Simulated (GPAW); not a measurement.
## Work function of Cr2CCl2 MXene monolayer at several levels

Wanted: work functions and dipole of Cr2CCl2 MXene monolayer, with the cost of each level.

Program: GPAW 26.7.0. Level of theory: GPAW, PAW setups; layer in a repeated cell with vacuum, relaxation of atoms and in-plane cell, in the first sound run; inputs show where later runs differ. Results are calculated unless marked as measured.

## 1. The structure

The cell holds 5 atoms: 2 Cl, 2 Cr and 1 C. Its edges and angles: a = 2.836 Å, b = 2.836 Å, c = 21.385 Å, α = 90.0°, β = 90.0°, γ = 120.0°. Vacuum lies along c.

## 2. Relaxation

The atoms are relaxed first, since the surface dipole, and with it the work function, follows the positions of the outer layers.

run.py

```python
import json
import numpy as np
from ase import Atoms
from ase.filters import FrechetCellFilter
from ase.optimize import BFGS
from gpaw import GPAW, PW

slab = Atoms(
    ['Cl', 'Cr', 'C', 'Cr', 'Cl'],
    positions=[
        [-0.00000, 1.63735, 8.00000],
        [1.41799, 0.81868, 9.57370],
        [0.00000, 0.00000, 10.69270],
        [-0.00000, 1.63735, 11.81170],
        [1.41799, 0.81868, 13.38539]],
    cell=[[2.83598, 0.0, 0.0], [-1.41799, 2.45603, 0.0], [0.0, 0.0, 21.3854]],
    pbc=[True, True, True],
    magmoms=[0.0, 2.0, 0.0, 2.0, 0.0])

slab.calc = GPAW(mode=PW(600), xc='PBE', kpts={'size': (12, 12, 1), 'gamma': True},
                 occupations={'name': 'fermi-dirac', 'width': 0.05}, nbands='160%',
                 convergence={'density': 1e-05}, maxiter=200,
                 symmetry={'tolerance': 1e-3}, txt='slab.txt')
result = {}
# The in-plane cell is free; stress needs a cell that repeats along all three vectors
path = []
opt = BFGS(FrechetCellFilter(slab, mask=[1, 1, 0, 0, 0, 1]), maxstep=0.2)
opt.attach(lambda: path.append((slab.get_potential_energy(), slab.positions.tolist(), slab.get_forces().tolist())))
result['relaxed'] = bool(opt.run(fmax=0.02, steps=45))
result['path'] = path
result['cell'] = slab.cell.tolist()
print('in-plane lattice', slab.cell.cellpar().round(4)[[0, 1, 5]])
energy = slab.get_potential_energy()
fermi = slab.calc.get_fermi_level()
v = slab.calc.get_electrostatic_potential().mean((0, 1)) - fermi
n = slab.calc.get_pseudo_density().mean((0, 1))
L = slab.cell[2, 2]
z = np.arange(len(v)) * L / len(v)
low, high = slab.positions[:, 2].min(), slab.positions[:, 2].max()
below, above = np.interp([low - 5.8, high + 5.8], z, v)
slopes = [np.interp(x, z, np.gradient(v, z)) for x in (low - 5.8, high + 5.8)]
eps = np.array([[slab.calc.get_eigenvalues(k, s) for k in range(len(slab.calc.get_ibz_k_points()))]
                for s in range(slab.calc.get_number_of_spins())]) - fermi
top, bottom = eps[eps < 0].max(), eps[eps > 0].min()
dipole = slab.get_dipole_moment()[2]
print(f'energy {energy:.4f} eV, Fermi level {fermi:.4f} eV, dipole {dipole:.5f} e A')
print(f'potential 5.8 A off the faces, from the Fermi level: lower {below:.4f} eV, upper {above:.4f} eV')
print(f'slope of the potential there: lower {slopes[0]:.5f}, upper {slopes[1]:.5f} eV/A')
print(f'nearest levels on the mesh: {top:.4f} and {bottom:.4f} eV')
print('magnetic moment', round(slab.get_magnetic_moment(), 3))
result.update(energy=energy, fermi=fermi, dipole=dipole, below=below, above=above, slopes=slopes, edges=[top, bottom],
              z=z.tolist(), v=v.tolist(), n=n.tolist(), positions=slab.positions.tolist(),
              forces=slab.get_forces(apply_constraint=False).tolist(), moments=slab.get_magnetic_moments().tolist())
json.dump(result, open('result.json', 'w'))
```

On the command line:

```sh
$ OMP_NUM_THREADS=1 OPENBLAS_NUM_THREADS=1 python run.py
```

Output:

```text
Step          Energy          fmax
BFGS:    0      -31.706008        3.037576
BFGS:    1      -32.156775        2.714488
BFGS:    2      -33.006361        1.733991
BFGS:    3      -33.251653        1.166885
BFGS:    4      -33.357170        1.249640
BFGS:    5      -33.521224        1.102817
BFGS:    6      -33.637256        0.727903
BFGS:    7      -33.680259        0.455278
BFGS:    8      -33.688908        0.471799
BFGS:    9      -33.717796        0.336867
BFGS:   10      -33.735736        0.415834
BFGS:   11      -33.487808        2.325618
BFGS:   12      -33.757713        0.272214
BFGS:   13      -33.761935        0.040465
BFGS:   14      -33.761963        0.035305
BFGS:   15      -33.761957        0.030792
BFGS:   16      -33.761934        0.029960
BFGS:   17      -33.761878        0.026494
BFGS:   18      -33.761883        0.026766
BFGS:   19      -33.761902        0.029435
BFGS:   20      -33.761800        0.020259
BFGS:   21      -33.761805        0.007256
in-plane lattice [  3.178   3.178 120.   ]
energy -33.7467 eV, Fermi level -0.4179 eV, dipole 0.00019 e A
potential 5.8 A off the faces, from the Fermi level: lower 5.2039 eV, upper 5.2042 eV
slope of the potential there: lower -0.00012, upper -0.00003 eV/A
nearest levels on the mesh: -0.0251 and 0.0107 eV
magnetic moment 3.262
```

It took 50 min on 1 thread of Arm Neoverse V2, shared host; peak memory 0.69 GiB.

This step gave:

```
dipole along the normal                    : 1.93e-4 e·Å
levels nearest the Fermi level on the mesh : -0.02512, 0.01072 eV from the Fermi level
site moments                               : 0.002960, 1.621, -0.09347, 1.621, 0.002960 μB
sum of the site moments                    : 3.154 μB
```

The electrostatic potential energy of an electron (without an applied field's), less the Fermi level, planar mean oscillates, so the rows of the table below give means over windows of 1.37 Å about each position, cut where the curve ends. Its maxima inside the range that stand out by 2 % of the span (Å: eV): 8.9: -2.97, 10.3: -10.3, 11.1: -10.3, 12.5: -2.97. Its minima: 8.1: -18.9, 9.8: -14.7, 10.7: -13.3, 11.6: -14.7, 13.3: -18.9.

Table of electrostatic potential energy of an electron (without an applied field's), less the Fermi level, planar mean by z; means over each step:

z (Å), electrostatic potential energy of an electron (without an applied field's), less the Fermi level, planar mean (eV) and a bar from the least value:
```
     0.69        5.2 ##############################
     2.06        5.2 ##############################
     3.43        5.2 ##############################
     4.79        5.2 ##############################
     6.17        5.1 ##############################
     7.54       -4.9 #############
     8.91       -7.7 ########
    10.28      -12.4 
    11.65      -10.8 ###
    13.02      -10.2 ####
    14.39        2.7 ##########################
    15.76        5.2 ##############################
    17.12        5.2 ##############################
    18.50        5.2 ##############################
    19.86        5.2 ##############################
    21.23        5.2 ##############################
```

The pseudo valence density, planar mean by z:

z (Å), pseudo valence density, planar mean (e/Å³) and a bar:
```
      4.5      0.000 
      5.0      0.000 
      5.5      0.000 
      6.0      0.002 
      6.5      0.013 #
      7.0      0.077 ####
      7.5      0.343 #################
      8.0      0.511 #########################
      8.5      0.541 ##########################
      9.0      0.328 ################
      9.5      0.464 #######################
     10.0      0.594 #############################
     10.5      0.616 ##############################
     11.0      0.605 #############################
     11.5      0.609 ##############################
     12.0      0.388 ###################
     12.5      0.356 #################
     13.0      0.569 ############################
     13.5      0.527 ##########################
     14.0      0.258 #############
     14.5      0.053 ###
     15.0      0.009 
     15.5      0.002 
     16.0      0.000 
     16.5      0.000 
     17.0      0.000
```

Site moment by atom:

| atom | site moment (μB) |
| --- | --- |
| Cl1 | 0.00 |
| Cr2 | 1.62 |
| C3 | -0.09 |
| Cr4 | 1.62 |
| Cl5 | 0.00 |

The relaxation lowered the energy of the cell by 2.07 eV (energies extrapolated to zero smearing; the optimiser's log prints free energies). The largest force left on a free atom is 0.0073 eV/Å.

## 3. Plane waves, PBE

The work function is the vacuum plateau of the electrostatic potential less the Fermi level; a dipole layer lets the two faces have plateaus of their own.

This step: GPAW, PAW setups; slab in vacuum (GPAW 26.7.0).

The cell differs from the one that the last finished run ended in (c 21.385 → 21.166 Å).

Changes to run.py since step 2:

```diff
@@ -3,4 +3,2 @@
 from ase import Atoms
-from ase.filters import FrechetCellFilter
-from ase.optimize import BFGS
 from gpaw import GPAW, PW
@@ -10,24 +8,17 @@
     positions=[
-        [-0.00000, 1.63735, 8.00000],
-        [1.41799, 0.81868, 9.57370],
-        [0.00000, 0.00000, 10.69270],
-        [-0.00000, 1.63735, 11.81170],
-        [1.41799, 0.81868, 13.38539]],
-    cell=[[2.83598, 0.0, 0.0], [-1.41799, 2.45603, 0.0], [0.0, 0.0, 21.3854]],
-    pbc=[True, True, True],
+        [-0.00000, 1.83484, 8.00000],
+        [1.58902, 0.91743, 9.65187],
+        [-0.00000, -0.00000, 10.58319],
+        [-0.00000, 1.83484, 11.51451],
+        [1.58902, 0.91743, 13.16637]],
+    cell=[[3.17805, -0.0, 0.0], [-1.58902, 2.75227, 0.0], [0.0, 0.0, 21.1664]],
+    pbc=[True, True, False],
     magmoms=[0.0, 2.0, 0.0, 2.0, 0.0])
 
-slab.calc = GPAW(mode=PW(600), xc='PBE', kpts={'size': (12, 12, 1), 'gamma': True},
+slab.calc = GPAW(mode=PW(500), xc='PBE', kpts={'size': (12, 12, 1), 'gamma': True},
                  occupations={'name': 'fermi-dirac', 'width': 0.05}, nbands='160%',
                  convergence={'density': 1e-05}, maxiter=200,
+                 poissonsolver={'dipolelayer': 'xy'},
                  symmetry={'tolerance': 1e-3}, txt='slab.txt')
 result = {}
-# The in-plane cell is free; stress needs a cell that repeats along all three vectors
-path = []
-opt = BFGS(FrechetCellFilter(slab, mask=[1, 1, 0, 0, 0, 1]), maxstep=0.2)
-opt.attach(lambda: path.append((slab.get_potential_energy(), slab.positions.tolist(), slab.get_forces().tolist())))
-result['relaxed'] = bool(opt.run(fmax=0.02, steps=45))
-result['path'] = path
-result['cell'] = slab.cell.tolist()
-print('in-plane lattice', slab.cell.cellpar().round(4)[[0, 1, 5]])
 energy = slab.get_potential_energy()
```

Output:

```text
energy -33.7125 eV, Fermi level -0.3679 eV, dipole -0.00004 e A
potential 5.8 A off the faces, from the Fermi level: lower 5.2001 eV, upper 5.2076 eV
slope of the potential there: lower -0.00009, upper 0.00009 eV/A
nearest levels on the mesh: -0.0248 and 0.0102 eV
magnetic moment 3.261
```

Run time: 2.2 min. Hardware: 1 thread; peak memory 0.33 GiB.

Numbers from this step:

```
dipole along the normal                    : -4.40e-5 e·Å
levels nearest the Fermi level on the mesh : -0.02484, 0.01016 eV from the Fermi level
upper work function                        : 5.208 eV
lower work function                        : 5.200 eV
site moments                               : 0.002908, 1.620, -0.09344, 1.620, 0.002908 μB
sum of the site moments                    : 3.153 μB
```

The electrostatic potential energy of an electron (without an applied field's), less the Fermi level, planar mean oscillates, so the rows of the table below give means over windows of 1.42 Å about each position, cut where the curve ends. Its maxima inside the range that stand out by 2 % of the span (Å: eV): 8.8: -2.97, 10.2: -10.2, 11.0: -10.2, 12.4: -2.97. Its minima: 8.0: -18.8, 9.6: -14.7, 10.6: -13.3, 11.5: -14.7, 13.1: -18.8.

The electrostatic potential energy of an electron (without an applied field's), less the Fermi level, planar mean by z; means over each step:

| z (Å) | electrostatic potential energy of an electron (without an applied field's), less the Fermi level, planar mean (eV) |
| --- | --- |
| 0.71 | 5.20 |
| 2.13 | 5.20 |
| 3.55 | 5.20 |
| 4.97 | 5.20 |
| 6.39 | 4.71 |
| 7.81 | -8.96 |
| 9.23 | -8.64 |
| 10.65 | -11.6 |
| 12.07 | -8.07 |
| 13.49 | -7.97 |
| 14.91 | 4.89 |
| 16.33 | 5.20 |
| 17.75 | 5.21 |
| 19.17 | 5.21 |
| 20.59 | 5.21 |

Pseudo valence density, planar mean against z:

| z (Å) | pseudo valence density, planar mean (e/Å³) |
| --- | --- |
| 4.5 | 2.6e-5 |
| 5.0 | 1.3e-4 |
| 5.5 | 6.7e-4 |
| 6.0 | 0.00362 |
| 6.5 | 0.0206 |
| 7.0 | 0.110 |
| 7.5 | 0.422 |
| 8.0 | 0.515 |
| 8.5 | 0.499 |
| 9.0 | 0.319 |
| 9.5 | 0.533 |
| 10.0 | 0.579 |
| 10.5 | 0.620 |
| 11.0 | 0.592 |
| 11.5 | 0.609 |
| 12.0 | 0.346 |
| 12.5 | 0.407 |
| 13.0 | 0.543 |
| 13.5 | 0.502 |
| 14.0 | 0.188 |
| 14.5 | 0.0366 |
| 15.0 | 0.00647 |
| 15.5 | 0.00114 |
| 16.0 | 2.3e-4 |
| 16.5 | 4.5e-5 |

The potential is flat to 8.5e-5 eV/Å where it is read, so the vacuum is wide enough.

## 4. Self-consistent run: xc = "RPBE"

The same geometry under RPBE, to see how far the functional moves the levels against the vacuum.

Changes to run.py since step 3:

```diff
@@ -17,3 +17,3 @@
 
-slab.calc = GPAW(mode=PW(500), xc='PBE', kpts={'size': (12, 12, 1), 'gamma': True},
+slab.calc = GPAW(mode=PW(500), xc='RPBE', kpts={'size': (12, 12, 1), 'gamma': True},
                  occupations={'name': 'fermi-dirac', 'width': 0.05}, nbands='160%',
```

Output:

```text
energy -31.6359 eV, Fermi level -0.2847 eV, dipole -0.00004 e A
potential 5.8 A off the faces, from the Fermi level: lower 5.1197 eV, upper 5.1272 eV
slope of the potential there: lower -0.00008, upper 0.00008 eV/A
nearest levels on the mesh: -0.0379 and 0.0094 eV
magnetic moment 3.364
```

Run time: 2.2 min. Hardware: 1 thread; peak memory 0.32 GiB.

This step gave:

| Quantity | Value |
| --- | --- |
| dipole along the normal | -4.46e-5 e·Å |
| levels nearest the Fermi level on the mesh | -0.03786, 0.009450 eV from the Fermi level |
| upper work function | 5.127 eV |
| lower work function | 5.120 eV |
| site moments | 0.002343, 1.678, -0.1014, 1.678, 0.002343 μB |
| sum of the site moments | 3.258 μB |

The electrostatic potential energy of an electron (without an applied field's), less the Fermi level, planar mean oscillates, so the rows of the table below give means over windows of 1.42 Å about each position, cut where the curve ends. Its maxima inside the range that stand out by 2 % of the span (Å: eV): 8.8: -3.07, 10.2: -10.3, 11.0: -10.3, 12.4: -3.06. Its minima: 8.0: -18.9, 9.6: -14.7, 10.6: -13.5, 11.5: -14.7, 13.1: -18.9.

Electrostatic potential energy of an electron (without an applied field's), less the Fermi level, planar mean against z; means over each step:

z (Å), electrostatic potential energy of an electron (without an applied field's), less the Fermi level, planar mean (eV) and a bar from the least value:
```
     0.71        5.1 ##############################
     2.13        5.1 ##############################
     3.55        5.1 ##############################
     4.97        5.1 ##############################
     6.39        4.6 #############################
     7.81       -9.0 #####
     9.23       -8.7 #####
    10.65      -11.7 
    12.07       -8.2 ######
    13.49       -8.0 #######
    14.91        4.8 #############################
    16.33        5.1 ##############################
    17.75        5.1 ##############################
    19.17        5.1 ##############################
    20.59        5.1 ##############################
```

Table of pseudo valence density, planar mean by z:

| z (Å) | pseudo valence density, planar mean (e/Å³) |
| --- | --- |
| 4.5 | 2.8e-5 |
| 5.0 | 1.4e-4 |
| 5.5 | 7.0e-4 |
| 6.0 | 0.00365 |
| 6.5 | 0.0204 |
| 7.0 | 0.110 |
| 7.5 | 0.423 |
| 8.0 | 0.515 |
| 8.5 | 0.499 |
| 9.0 | 0.317 |
| 9.5 | 0.535 |
| 10.0 | 0.579 |
| 10.5 | 0.618 |
| 11.0 | 0.591 |
| 11.5 | 0.611 |
| 12.0 | 0.345 |
| 12.5 | 0.407 |
| 13.0 | 0.543 |
| 13.5 | 0.502 |
| 14.0 | 0.188 |
| 14.5 | 0.0362 |
| 15.0 | 0.00644 |
| 15.5 | 0.00118 |
| 16.0 | 2.4e-4 |
| 16.5 | 4.8e-5 |

Site moment by atom:

| atom | site moment (μB) |
| --- | --- |
| Cl1 | 0.00 |
| Cr2 | 1.68 |
| C3 | -0.10 |
| Cr4 | 1.68 |
| Cl5 | 0.00 |

Force by atom:

| atom | x (eV/Å) | y (eV/Å) | z (eV/Å) | size |
| --- | --- | --- | --- | --- |
| Cl1 | 0.000 | 0.000 | -0.238 | 0.238 |
| Cr2 | 0.000 | 0.000 | -0.201 | 0.201 |
| C3 | 0.000 | 0.000 | 0.000 | 0.000 |
| Cr4 | 0.000 | 0.000 | 0.201 | 0.201 |
| Cl5 | 0.000 | 0.000 | 0.238 | 0.238 |

The upper face's work function is 5.127 eV, against 5.208 eV in the first plane-wave PBE run at this geometry.

## 5. Self-consistent run: xc = "LDA"

The same geometry under LDA, to see how far the functional moves the levels against the vacuum.

Changes to run.py since step 4:

```diff
@@ -17,3 +17,3 @@
 
-slab.calc = GPAW(mode=PW(500), xc='RPBE', kpts={'size': (12, 12, 1), 'gamma': True},
+slab.calc = GPAW(mode=PW(500), xc='LDA', kpts={'size': (12, 12, 1), 'gamma': True},
                  occupations={'name': 'fermi-dirac', 'width': 0.05}, nbands='160%',
```

Output:

```text
energy -37.7991 eV, Fermi level -0.5852 eV, dipole -0.00004 e A
potential 5.8 A off the faces, from the Fermi level: lower 5.4091 eV, upper 5.4166 eV
slope of the potential there: lower -0.00009, upper 0.00009 eV/A
nearest levels on the mesh: -0.0073 and 0.0088 eV
magnetic moment 2.806
```

It took 2.4 min on 1 thread; peak memory 0.31 GiB.

Numbers from this step:

- dipole along the normal: -4.07e-5 e·Å
- levels nearest the Fermi level on the mesh: -0.007280, 0.008754 eV from the Fermi level
- upper work function: 5.417 eV
- lower work function: 5.409 eV
- site moments: 0.004290, 1.370, -0.06828, 1.370, 0.004290 μB
- sum of the site moments: 2.681 μB

The electrostatic potential energy of an electron (without an applied field's), less the Fermi level, planar mean oscillates, so the rows of the table below give means over windows of 1.42 Å about each position, cut where the curve ends. Its maxima inside the range that stand out by 2 % of the span (Å: eV): 8.8: -2.69, 10.2: -9.91, 11.0: -9.91, 12.4: -2.69. Its minima: 8.0: -18.7, 9.6: -14.4, 10.6: -13.0, 11.5: -14.4, 13.1: -18.7.

Electrostatic potential energy of an electron (without an applied field's), less the Fermi level, planar mean against z; means over each step:

z (Å), electrostatic potential energy of an electron (without an applied field's), less the Fermi level, planar mean (eV) and a bar from the least value:
```
     0.71        5.4 ##############################
     2.13        5.4 ##############################
     3.55        5.4 ##############################
     4.97        5.4 ##############################
     6.39        4.9 #############################
     7.81       -8.8 #####
     9.23       -8.4 #####
    10.65      -11.3 
    12.07       -7.8 ######
    13.49       -7.8 ######
    14.91        5.1 #############################
    16.33        5.4 ##############################
    17.75        5.4 ##############################
    19.17        5.4 ##############################
    20.59        5.4 ##############################
```

The upper face's work function is 5.417 eV, against 5.208 eV in the first plane-wave PBE run at this geometry.

## 6. Self-consistent run: xc = "revPBE"

The same geometry under revPBE, to see how far the functional moves the levels against the vacuum.

Changes to run.py since step 5:

```diff
@@ -17,3 +17,3 @@
 
-slab.calc = GPAW(mode=PW(500), xc='LDA', kpts={'size': (12, 12, 1), 'gamma': True},
+slab.calc = GPAW(mode=PW(500), xc='revPBE', kpts={'size': (12, 12, 1), 'gamma': True},
                  occupations={'name': 'fermi-dirac', 'width': 0.05}, nbands='160%',
```

Output:

```text
energy -31.9526 eV, Fermi level -0.2874 eV, dipole -0.00004 e A
potential 5.8 A off the faces, from the Fermi level: lower 5.1111 eV, upper 5.1186 eV
slope of the potential there: lower -0.00008, upper 0.00008 eV/A
nearest levels on the mesh: -0.0067 and 0.0322 eV
magnetic moment 3.338
```

Wall time 2.2 min (1 thread); peak memory 0.32 GiB.

Numbers from this step:

* dipole along the normal: -4.44e-5 e·Å
* levels nearest the Fermi level on the mesh: -0.006738, 0.03215 eV from the Fermi level
* upper work function: 5.119 eV
* lower work function: 5.111 eV
* site moments: 0.002434, 1.663, -0.09957, 1.663, 0.002434 μB
* sum of the site moments: 3.231 μB

The upper face's work function is 5.119 eV, against 5.208 eV in the first plane-wave PBE run at this geometry.

(Part 1 of 2 ends here.)

[Logs are printed without paths, hosts, clocks, repeated set-up lines and the standing remarks that a program may print on its own settings, such as how far it seeks lower states.]

[Hosts, paths, dates, database ids (printed as entryN), source tags and the programs' standing remarks are cut or masked in the printed files.]
